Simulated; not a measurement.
## Finding the fault: 1T-TiS2 zigzag nanoribbon, bare edges (66 atoms)

Program: an electronic-structure code. The cell: 22 Ti and 44 S.

File input.yaml:

```yaml
crystal:
  lattice:
    - [37.51, 0.0, 0.0]
    - [0.0, 16.92191, 0.0]
    - [0.0, 0.0, 14.86]
  atoms:
    - { symbol: Ti, position: [0.00013, 0.35544, 0.49998] }
    - { symbol: S, position: [0.00075, 0.47014, 0.59595] }
    - { symbol: S, position: [0.04458, 0.41139, 0.40503] }
    - { symbol: Ti, position: [0.04627, 0.52929, 0.50124] }
    - { symbol: S, position: [0.04628, 0.64622, 0.59628] }
    - { symbol: S, position: [0.00011, 0.5867, 0.40501] }
    - { symbol: Ti, position: [0.09077, 0.35487, 0.49967] }
    - { symbol: S, position: [0.09075, 0.47146, 0.59481] }
    - { symbol: S, position: [0.13626, 0.41313, 0.40304] }
    - { symbol: Ti, position: [0.13697, 0.53007, 0.50025] }
    - { symbol: S, position: [0.13656, 0.64407, 0.59408] }
    - { symbol: S, position: [0.09075, 0.58909, 0.40559] }
    - { symbol: Ti, position: [0.18213, 0.35586, 0.50025] }
    - { symbol: S, position: [0.18112, 0.47076, 0.59695] }
    - { symbol: S, position: [0.22707, 0.4123, 0.40657] }
    - { symbol: Ti, position: [0.22732, 0.52997, 0.4994] }
    - { symbol: S, position: [0.2274, 0.64679, 0.59599] }
    - { symbol: S, position: [0.18071, 0.58766, 0.40268] }
    [... 42 atom lines left out ...]
    - { symbol: Ti, position: [0.90932, 0.35486, 0.49967] }
    - { symbol: S, position: [0.90844, 0.4713, 0.59581] }
    - { symbol: S, position: [0.95447, 0.41327, 0.40609] }
    - { symbol: Ti, position: [0.95435, 0.52862, 0.50096] }
    - { symbol: S, position: [0.95472, 0.64398, 0.59774] }
    - { symbol: S, position: [0.90827, 0.58757, 0.40442] }
kpoints:
  mp_grid: { grid: [1, 1, 1] }
hamiltonian:
  xc: pbe
scf:
  occupations: { method: gaussian, width: 0.05 }
  max_iter: 80
output:
  forces: true
basis:
  ecutwfc: "30 meV"
```

The run is started by

```sh
> dft run input.yaml --threads 32 --pin off --max-ram 143360MiB --backend cuda --events-out ev --progress --plain --runs-dir out
```

Log:

```text
Error: inconsistent input (basis.ecutwfc, kpoints): the smallest per-k basis holds n_pw = 1 plane waves (k-point 0, counted from 0 among those solved) but the deck needs at least 265 band(s) per channel, and no run solves more bands than the smallest per-k basis has plane waves; [...]
```

Elapsed: 0.04 s, on 32 threads of Arm Neoverse V2, shared host; peak memory 0.14 GiB.

Q: Name the fault and the fix.

A cutoff in the wrong unit: basis.ecutwfc = "30 meV".

The fix is to take out basis.ecutwfc.

The program refused it before any cycle.

[Logs are printed without paths, hosts, clocks, repeated set-up lines and the standing remarks that a program may print on its own settings, such as how far it seeks lower states.]

[Hosts, paths, dates, database ids (printed as entryN), source tags and the programs' standing remarks are cut or masked in the printed files.]
